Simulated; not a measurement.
# Na2MoS4: complex band structure, part 2 of 2

Wanted: the relaxed cell of Na2MoS4, its band edges and its decay constants. It is built by putting Na for Cu, Mo for W in the Cu2WS4 structure of space group I-42m, with the volume rescaled by atomic radii. The parent structure comes from the Materials Project.

PBEsol DFT, plane waves, PAW files (the session's first sound run).

So far, gap on path (eV): step 3 (band edges) 0.811.

The structure was built from a prototype and need not be the compound's stable phase.

## (4) Decaying states in the gap

This step: PBEsol DFT, plane waves, PAW files; complex bands by layer matching along the plane's normal.

The same crystal is laid in a cell whose first two vectors span the (001) plane (indices of the standard conventional cell, whose axes can be ordered otherwise than in the bulk input). At fixed energy and wavevector in the plane the solver finds all kz, real and complex. A few wavevectors are listed, (0, 0) and (0.5, 0) in units of the plane's reciprocal vectors; the slowest state needn't be among them.

The input, input.yaml:

```yaml
crystal:
  lattice:
    - [6.926782486, 0.0, 0.0]
    - [0.0, 6.926782486, 0.0]
    - [3.463391243, 3.463391243, 3.665544387]
  atoms:
    - { symbol: Na, position: [0.0, 0.5, 0.0] }
    - { symbol: Na, position: [0.5, 0.0, 0.0] }
    - { symbol: Mo, position: [0.0, 0.0, 0.0] }
    - { symbol: S, position: [0.0064931369, 0.6433706578, 0.3501362053] }
    - { symbol: S, position: [0.6433706578, 0.0064931369, 0.3501362053] }
    - { symbol: S, position: [0.3566293422, 0.3566293422, 0.6498637947] }
    - { symbol: S, position: [0.9935068631, 0.9935068631, 0.6498637947] }
kpoints:
  mp_grid: { grid: [6, 6, 6] }
scf:
  occupations: { method: fixed }
hamiltonian:
  xc: pbesol
output:
  eigenvalues: true
  transmission:
    leads: [[0, 0]]
    kpoints: [[0.0, 0.0], [0.5, 0.0]]
    e_range: [-1.0, 1.81]
    de: 0.06
```

Command:

```bash
$ dft run input.yaml --threads 2 --pin off --max-ram 4096MiB --backend cpu --events-out ev --progress --plain --runs-dir out
```

Numbers of over 12 decimals in the logs are rounded to 6 here.

The log of the run:

```text
[...]
Crystal: 7 atoms, lattice volume = 175.874 Å³
Basis set: ecut = 420 eV, 3481 PW (Γ)
Bands: 35, of which v1, the nominal top of the filled ones, is band 28 counted from 1 (27 counted from 0)
Symmetry: 8 space group operations
[...]
k-points: 30 of 216 (time reversal used)
[...]
SCF iter   1: F=—  HF=-11394.016112 eV  |F-HF|=—  |Δ(HF+E_count)|=         —  Δρ=4.43e-3  dr2=6.31e-2  ethr=1.77e-3  ⟨swp⟩=4.0  Hψ=3562  notcnv=0  defer=150
[...]
SCF iter   8: F=-11394.005626 eV  HF=-11394.005626 eV  |F-HF|=4.37e-9  |Δ(HF+E_count)|=   7.90e-8  Δρ=1.91e-6  dr2=1.28e-8  ethr=1.79e-10  ⟨swp⟩=9.4  Hψ=3852  notcnv=0
SCF 1 converged in 8 iterations: F = -11394.005626 eV  dr2 = 1.28e-8
[...]
transmission: 6 of 12 steps passed
transmission: 12 of 12 steps passed
SCF converged after 8 iterations
Free energy (F): -11394.005626 eV
[...]
Internal energy: -11394.005626 eV  (E = F + TS)
E sigma→0 (E₀):  -11394.005626 eV
Fermi energy:    3.481065 eV
[...]
--- Band table (eV; the first three rows and the last of 30) ---
  k-point 0: bands = [... 24 lower, 1.3904, 1.6407, 2.1168, 2.1168, 5.7789, 5.9496, 6.1326, 6.4340, ... 3 higher]
  k-point 1: bands = [... 24 lower, 2.0225, 2.0932, 2.4564, 2.4564, 5.4579, 5.4833, 6.1583, 6.5199, ... 3 higher]
  k-point 2: bands = [... 24 lower, 2.4658, 2.8365, 3.1405, 3.1405, 4.8076, 4.8859, 6.5345, 6.6783, ... 3 higher]
  k-point 29: bands = [... 24 lower, 2.1124, 2.5630, 2.6398, 2.9612, 5.2197, 5.4104, 6.0454, 6.2849, ... 3 higher]
--- Transmission ---
  basis      : 421 plane waves across, 6 finite elements along
  points     : 2, as listed
  energies   : 47 from -1.000000 to 1.760000 eV about the Fermi level, 0.060000 eV apart; the leads are filled to 0.405456 eV, and channels, transmission and decay are at 0.380000 eV
  crystal 0  : S4Na2Mo1, at the sites [0, 0], period 3.6655 Å: whole cells are its period
    offset         : up to 0.0000 Å between an atom of the period and one for which it stands
    channels       : 0.000000e0 a spin
    conductance    : none, the energies end too early or step too widely for 300 K: set another output.transmission.e_range or a lower de, or, where they end at an eighth of basis.ecutwfc, a higher one
    slowest decay  : 0.1521 /Å at (0.0000, 0.0000)
```

The job ended after 76 s (2 threads of Intel Xeon 6975P-C (Granite Rapids), shared host; peak memory 1.4 GiB; 2.1 min of CPU time).

This step gave:

* level to which the leads are filled: 0.4055 eV from the Fermi level
* decay constant at the filling level, zone centre: 0.1521 Å⁻¹
* decay constant at the filling level, slowest listed point: 0.1521 Å⁻¹

K parallel (0, 0); values up to 1.5 1/Å, a degenerate pair printed once or twice; energies at which all values exceed this have no row. Table of Im kz of the slowest decaying states by energy, zero at the highest filled level on the SCF mesh:

```tsv
energy (eV)	decay 1 (Å⁻¹)	decay 2 (Å⁻¹)	decay 3 (Å⁻¹)	decay 4 (Å⁻¹)
-1.00	0.216	0.485	0.769	0.853
-0.88	0.283	0.477	0.787	0.835
-0.76	0.221	0.332	0.470	0.803
-0.64	0.316	0.371	0.466	0.803
-0.58	0.349	0.387	0.464	0.796
-0.46	0.399	0.416	0.460	0.784
-0.34	0.433	0.441	0.458	0.774
-0.22	0.455	0.455	0.461	0.769
-0.10	0.0558	0.453	0.466	0.479
0.02	0.0659	0.113	0.450	0.468
0.08	0.128	0.131	0.449	0.466
0.20	0.146	0.204	0.446	0.456
0.32	0.153	0.255	0.440	0.443
0.44	0.149	0.295	0.418	0.439
0.56	0.135	0.329	0.389	0.434
0.68	0.106	0.355	0.358	0.429
0.74	0.0805	0.335	0.372	0.426
0.86	0.287	0.397	0.421	0.555
0.98	0.225	0.414	0.420	0.558
1.10	0.129	0.407	0.442	0.560
1.22	0.399	0.462	0.561	0.807
1.34	0.391	0.482	0.560	0.797
1.40	0.386	0.492	0.559	0.793
1.52	0.377	0.513	0.555	0.783
1.64	0.367	0.542	0.773	0.793
1.76	0.356	0.549	0.764	0.766
```

K parallel (0, 0). Re kz of states that move upwards against energy, zero at the highest filled level on the SCF mesh:

```tsv
energy (eV)	channel 1 (Å⁻¹)	channel 2 (Å⁻¹)	channel 3 (Å⁻¹)	channel 4 (Å⁻¹)
-1.00	0.297	0.297	0.436	0.587
-0.82	0.373	0.373	0.504	-
-0.58	0.469	0.469	0.597	-
-0.40	0.545	0.545	0.670	-
-0.22	0.631	0.631	0.759	-
-0.04	0.763	0.763	-	-
0.02	-	-	-	-
0.20	-	-	-	-
0.38	-	-	-	-
0.56	-	-	-	-
0.80	-	-	-	-
0.98	-0.716	-	-	-
1.16	-0.821	-0.637	-	-
1.34	-0.614	-0.566	-	-
1.58	-0.473	-0.472	-	-
1.76	-0.398	-0.385	-	-
```

K parallel (0.5, 0); values up to 1.5 1/Å, a degenerate pair printed once or twice; energies at which all values exceed this have no row. The Im kz of the slowest decaying states by energy, zero at the highest filled level on the SCF mesh:

```tsv
energy (eV)	decay 1 (Å⁻¹)	decay 2 (Å⁻¹)	decay 3 (Å⁻¹)	decay 4 (Å⁻¹)
-1.00	0.232	0.532	0.845	1.28
-0.82	0.0485	0.265	0.527	0.825
-0.58	0.181	0.236	0.485	0.585
-0.40	0.321	0.373	0.551	0.810
-0.22	0.178	0.360	0.427	0.566
-0.04	0.247	0.377	0.458	0.576
0.02	0.262	0.381	0.465	0.578
0.20	0.294	0.386	0.481	0.583
0.38	0.310	0.386	0.491	0.585
0.56	0.316	0.381	0.494	0.585
0.80	0.308	0.365	0.492	0.583
0.98	0.290	0.345	0.486	0.579
1.16	0.256	0.315	0.476	0.573
1.34	0.187	0.262	0.463	0.565
1.58	0.151	0.441	0.547	0.944
1.76	0.178	0.427	0.525	0.933
```

At the listed wavevectors the last open channel is at -0.04 eV and the next at +0.86 eV on the grid. At +0.38 eV, the grid energy nearest the filling level (the middle of the gap on the SCF mesh), the slowest state at the listed wavevectors decays with κ = 0.152 Å⁻¹, its amplitude falling by e over 6.6 Å. Through 1 nm of this crystal that state's transmission falls by exp(−2 × 0.152 Å⁻¹ × 10 Å) = 0.048.

## (5) Band edges at another level

This step: LDA DFT, plane waves, PAW files.

The edges again with LDA, at the same atoms.

The input, input.yaml:

```yaml
crystal:
  lattice:
    - [-3.4633912431, 3.4633912431, 3.6655443868]
    - [3.4633912431, -3.4633912431, 3.6655443868]
    - [3.4633912431, 3.4633912431, -3.6655443868]
  atoms:
    - { symbol: Na, position: [0.5, 0.0, 0.5] }
    - { symbol: Na, position: [0.0, 0.5, 0.5] }
    - { symbol: Mo, position: [0.0, 0.0, 0.0] }
    - { symbol: S, position: [0.9935068631, 0.3566293422, 0.0] }
    - { symbol: S, position: [0.3566293422, 0.9935068631, 0.0] }
    - { symbol: S, position: [0.0064931369, 0.0064931369, 0.363122479] }
    - { symbol: S, position: [0.6433706578, 0.6433706578, 0.636877521] }
kpoints:
  mp_grid: { grid: [6, 6, 6] }
  band_path: { path: [VBM, CBM], npoints: 30 }
scf:
  occupations: { method: fixed }
hamiltonian:
  xc: lda
output:
  eigenvalues: true
```

The log of the run:

```text
[...]
Crystal: 7 atoms, lattice volume = 175.874 Å³
Basis set: ecut = 420 eV, 3481 PW (Γ)
Bands: 35, of which v1, the nominal top of the filled ones, is band 28 counted from 1 (27 counted from 0)
Symmetry: 8 space group operations
[...]
k-points: 30 of 216 (time reversal used)
[...]
SCF iter   1: F=—  HF=-11259.281539 eV  |F-HF|=—  |Δ(HF+E_count)|=         —  Δρ=6.83e-3  dr2=9.88e-2  ethr=1.77e-3  ⟨swp⟩=4.0  Hψ=3555  notcnv=0  defer=148
[...]
SCF iter   8: F=-11259.259430 eV  HF=-11259.259430 eV  |F-HF|=1.90e-8  |Δ(HF+E_count)|=   2.83e-7  Δρ=2.87e-6  dr2=4.92e-8  ethr=1.79e-10  ⟨swp⟩=9.4  Hψ=3804  notcnv=0
SCF 1 converged in 8 iterations: F = -11259.259430 eV  dr2 = 4.92e-8
[...]
SCF converged after 8 iterations
Free energy (F): -11259.259430 eV
[...]
Internal energy: -11259.259430 eV  (E = F + TS)
E sigma→0 (E₀):  -11259.259430 eV
Fermi energy:    3.329460 eV
[...]
--- Band table (eV; the first three rows and the last of 30) ---
  k-point 0: bands = [... 24 lower, 1.2184, 1.4632, 1.9415, 1.9415, 5.5978, 5.7764, 5.9377, 6.2399, ... 3 higher]
  k-point 1: bands = [... 24 lower, 1.6392, 1.7193, 2.0409, 2.2205, 5.4577, 5.6375, 5.9471, 6.0781, ... 3 higher]
  k-point 2: bands = [... 24 lower, 1.9769, 2.1522, 2.2597, 2.7359, 5.1515, 5.3056, 5.9448, 6.0532, ... 3 higher]
  k-point 29: bands = [... 24 lower, 2.4631, 3.1935, 3.3295, 3.3295, 4.0823, 4.4229, 6.5442, 6.5442, ... 3 higher]
```

The job ended after 9.8 s (2 threads; peak memory 0.48 GiB).

This step gave:

```yaml
free_energy: -11259.2594 eV
fermi_energy: 3.329 eV
gap_on_the_k_mesh: 0.7528 eV
gap_on_path: 0.7528 eV, by band count; negative where bands overlap
direct_gap_on_path: 0.7528 eV
```

Levels at VBM (eV): -3.91, -3.57, -3.56, -3.56, -3.48, -3.20, -1.15, -1.15, -0.87, -0.14, 0.00, 0.00, 0.75, 1.09, 3.21, 3.21, 3.34, 6.03, 6.82.

The searched edges give 0.753 eV, as on the mesh.

Between step 3 and this run (LDA) the value for the gap on path moves from 0.811 eV to 0.753 eV.

## (6) Complex bands at another level

This step: LDA DFT, plane waves, PAW files; complex bands by layer matching along the plane's normal.

The complex bands at that level, over its own gap, at (0, 0) and (0.5, 0).

The input, input.yaml:

```yaml
crystal:
  lattice:
    - [6.926782486, 0.0, 0.0]
    - [0.0, 6.926782486, 0.0]
    - [3.463391243, 3.463391243, 3.665544387]
  atoms:
    - { symbol: Na, position: [0.0, 0.5, 0.0] }
    - { symbol: Na, position: [0.5, 0.0, 0.0] }
    - { symbol: Mo, position: [0.0, 0.0, 0.0] }
    - { symbol: S, position: [0.0064931369, 0.6433706578, 0.3501362053] }
    - { symbol: S, position: [0.6433706578, 0.0064931369, 0.3501362053] }
    - { symbol: S, position: [0.3566293422, 0.3566293422, 0.6498637947] }
    - { symbol: S, position: [0.9935068631, 0.9935068631, 0.6498637947] }
kpoints:
  mp_grid: { grid: [6, 6, 6] }
scf:
  occupations: { method: fixed }
hamiltonian:
  xc: lda
output:
  eigenvalues: true
  transmission:
    leads: [[0, 0]]
    kpoints: [[0.0, 0.0], [0.5, 0.0]]
    e_range: [-1.0, 1.75]
    de: 0.06
```

The log of the run:

```text
[...]
Crystal: 7 atoms, lattice volume = 175.874 Å³
Basis set: ecut = 420 eV, 3481 PW (Γ)
Bands: 35, of which v1, the nominal top of the filled ones, is band 28 counted from 1 (27 counted from 0)
Symmetry: 8 space group operations
[...]
k-points: 30 of 216 (time reversal used)
[...]
SCF iter   1: F=—  HF=-11259.281519 eV  |F-HF|=—  |Δ(HF+E_count)|=         —  Δρ=6.83e-3  dr2=9.88e-2  ethr=1.77e-3  ⟨swp⟩=4.0  Hψ=3557  notcnv=0  defer=150
[...]
SCF iter   8: F=-11259.259427 eV  HF=-11259.259427 eV  |F-HF|=1.92e-8  |Δ(HF+E_count)|=   2.84e-7  Δρ=2.87e-6  dr2=4.91e-8  ethr=1.79e-10  ⟨swp⟩=9.4  Hψ=3796  notcnv=0
SCF 1 converged in 8 iterations: F = -11259.259427 eV  dr2 = 4.91e-8
[...]
transmission: 6 of 12 steps passed
transmission: 12 of 12 steps passed
SCF converged after 8 iterations
Free energy (F): -11259.259427 eV
[...]
Internal energy: -11259.259427 eV  (E = F + TS)
E sigma→0 (E₀):  -11259.259427 eV
Fermi energy:    3.329460 eV
[...]
--- Band table (eV; the first three rows and the last of 30) ---
  k-point 0: bands = [... 24 lower, 1.2184, 1.4632, 1.9415, 1.9415, 5.5978, 5.7764, 5.9377, 6.2399, ... 3 higher]
  k-point 1: bands = [... 24 lower, 1.8562, 1.9204, 2.2874, 2.2874, 5.2530, 5.2976, 5.9561, 6.3265, ... 3 higher]
  k-point 2: bands = [... 24 lower, 2.3050, 2.6685, 2.9831, 2.9831, 4.6128, 4.6761, 6.3300, 6.4847, ... 3 higher]
  k-point 29: bands = [... 24 lower, 1.9470, 2.3987, 2.4737, 2.8025, 5.0361, 5.2250, 5.8345, 6.0795, ... 3 higher]
--- Transmission ---
  basis      : 421 plane waves across, 6 finite elements along
  points     : 2, as listed
[...]
crystal 0  : S4Na2Mo1, at the sites [0, 0], period 3.6655 Å: whole cells are its period
[...]
channels       : 0.000000e0 a spin
[...]
slowest decay  : 0.1423 /Å at (0.0000, 0.0000)
```

Wall time 79 s (2 threads); peak memory 1.3 GiB.

Numbers from this step:

| Quantity | Value |
| --- | --- |
| level to which the leads are filled | 0.3764 eV from the Fermi level |
| decay constant at the filling level, zone centre | 0.1423 Å⁻¹ |
| decay constant at the filling level, slowest listed point | 0.1423 Å⁻¹ |

K parallel (0, 0); values up to 1.5 1/Å, a degenerate pair printed once or twice; energies at which all values exceed this have no row. Im kz of the slowest decaying states against energy, zero at the highest filled level on the SCF mesh:

```tsv
energy (eV)	decay 1 (Å⁻¹)	decay 2 (Å⁻¹)	decay 3 (Å⁻¹)	decay 4 (Å⁻¹)
-1.00	0.219	0.475	0.762	0.851
-0.88	0.284	0.467	0.779	0.833
-0.76	0.221	0.332	0.461	0.795
-0.70	0.271	0.352	0.459	0.801
-0.58	0.342	0.386	0.455	0.796
-0.46	0.389	0.414	0.452	0.785
-0.34	0.421	0.438	0.450	0.777
-0.22	0.441	0.447	0.459	0.772
-0.16	0.446	0.447	0.468	0.771
-0.04	0.0900	0.444	0.451	0.484
0.02	0.0655	0.110	0.442	0.451
0.08	0.124	0.130	0.441	0.448
0.20	0.140	0.202	0.437	0.437
0.32	0.144	0.253	0.419	0.434
0.38	0.142	0.274	0.408	0.432
0.50	0.130	0.310	0.382	0.427
0.62	0.103	0.341	0.348	0.422
0.74	0.0343	0.307	0.369	0.417
0.86	0.254	0.394	0.411	0.550
0.92	0.221	0.406	0.407	0.551
1.04	0.125	0.400	0.428	0.554
1.16	0.392	0.448	0.555	0.794
1.28	0.384	0.468	0.555	0.784
1.40	0.375	0.488	0.554	0.774
1.46	0.370	0.498	0.552	0.770
1.58	0.360	0.520	0.546	0.760
1.70	0.350	0.541	0.750	0.767
```

K parallel (0, 0). Table of Re kz of states that move upwards by energy, zero at the highest filled level on the SCF mesh:

```tsv
energy (eV)	channel 1 (Å⁻¹)	channel 2 (Å⁻¹)	channel 3 (Å⁻¹)	channel 4 (Å⁻¹)
-1.00	0.304	0.304	0.444	0.595
-0.88	0.354	0.354	0.489	0.776
-0.76	0.402	0.402	0.534	-
-0.58	0.473	0.473	0.603	-
-0.46	0.522	0.522	0.650	-
-0.34	0.574	0.574	0.702	-
-0.16	0.668	0.668	0.809	-
-0.04	0.764	0.764	-	-
0.02	-	-	-	-
0.08	-	-	-	-
0.20	-	-	-	-
0.32	-	-	-	-
0.50	-	-	-	-
0.62	-	-	-	-
0.74	-	-	-	-
0.92	-0.720	-	-	-
1.04	-0.668	-	-	-
1.16	-0.715	-0.619	-	-
1.28	-0.615	-0.573	-	-
1.40	-0.540	-0.527	-	-
1.58	-0.456	-0.445	-	-
1.70	-0.408	-0.387	-	-
```

K parallel (0.5, 0); values up to 1.5 1/Å, a degenerate pair printed once or twice; energies at which all values exceed this have no row. Table of Im kz of the slowest decaying states by energy, zero at the highest filled level on the SCF mesh:

```tsv
energy (eV)	decay 1 (Å⁻¹)	decay 2 (Å⁻¹)	decay 3 (Å⁻¹)	decay 4 (Å⁻¹)
-1.00	0.232	0.525	0.832	1.26
-0.82	0.0466	0.260	0.521	0.812
-0.64	0.111	0.495	0.557	0.799
-0.40	0.316	0.370	0.546	0.801
-0.22	0.179	0.352	0.422	0.560
-0.04	0.245	0.369	0.452	0.569
0.02	0.259	0.372	0.459	0.571
0.14	0.281	0.376	0.471	0.574
0.32	0.300	0.376	0.482	0.577
0.56	0.308	0.369	0.487	0.577
0.74	0.303	0.356	0.486	0.575
0.92	0.286	0.337	0.481	0.571
1.10	0.254	0.307	0.472	0.566
1.34	0.150	0.228	0.454	0.554
1.52	0.133	0.437	0.541	0.924
1.70	0.178	0.421	0.521	0.913
```

At the listed wavevectors the last open channel is at -0.04 eV and the next at +0.80 eV on the grid. At +0.38 eV, the grid energy nearest the filling level (the middle of the gap on the SCF mesh), the slowest state at the listed wavevectors decays with κ = 0.142 Å⁻¹, its amplitude falling by e over 7.0 Å; the first such run, plane (001), gave 0.152 Å⁻¹.

## (7) Summary of results

* band gap: 0.811 eV
* least decay constant at mid-gap, normal to (001): 0.152 Å⁻¹
* least decay constant, LDA: 0.142 Å⁻¹

**Reading.** With PBEsol, the slowest decay at the wavevectors tried is κ = 0.152 Å⁻¹, normal to (001). Through such a film the transmission near mid-gap falls as exp(−2κd), a factor of ten every 7.6 Å. A free electron under a barrier of half the gap would need a mass of 0.22 mₑ to decay at this rate. With LDA the gap goes from 0.811 to 0.753 eV and the decay constant, over the first 2 listed wavevectors, from 0.152 to 0.142 Å⁻¹. The compound is made up by substitution; its stability against other phases and against distortions of the cell's symmetry was not tested. A semilocal functional narrows gaps, so real decay constants are likely larger.

[Logs are printed without paths, hosts, clocks, repeated set-up lines and the standing remarks that a program may print on its own settings, such as how far it seeks lower states.]

[Hosts, paths, dates, database ids (printed as entryN), source tags and the programs' standing remarks are cut or masked in the printed files.]

[New means built here by substitution; the compound itself may be known and measured.]
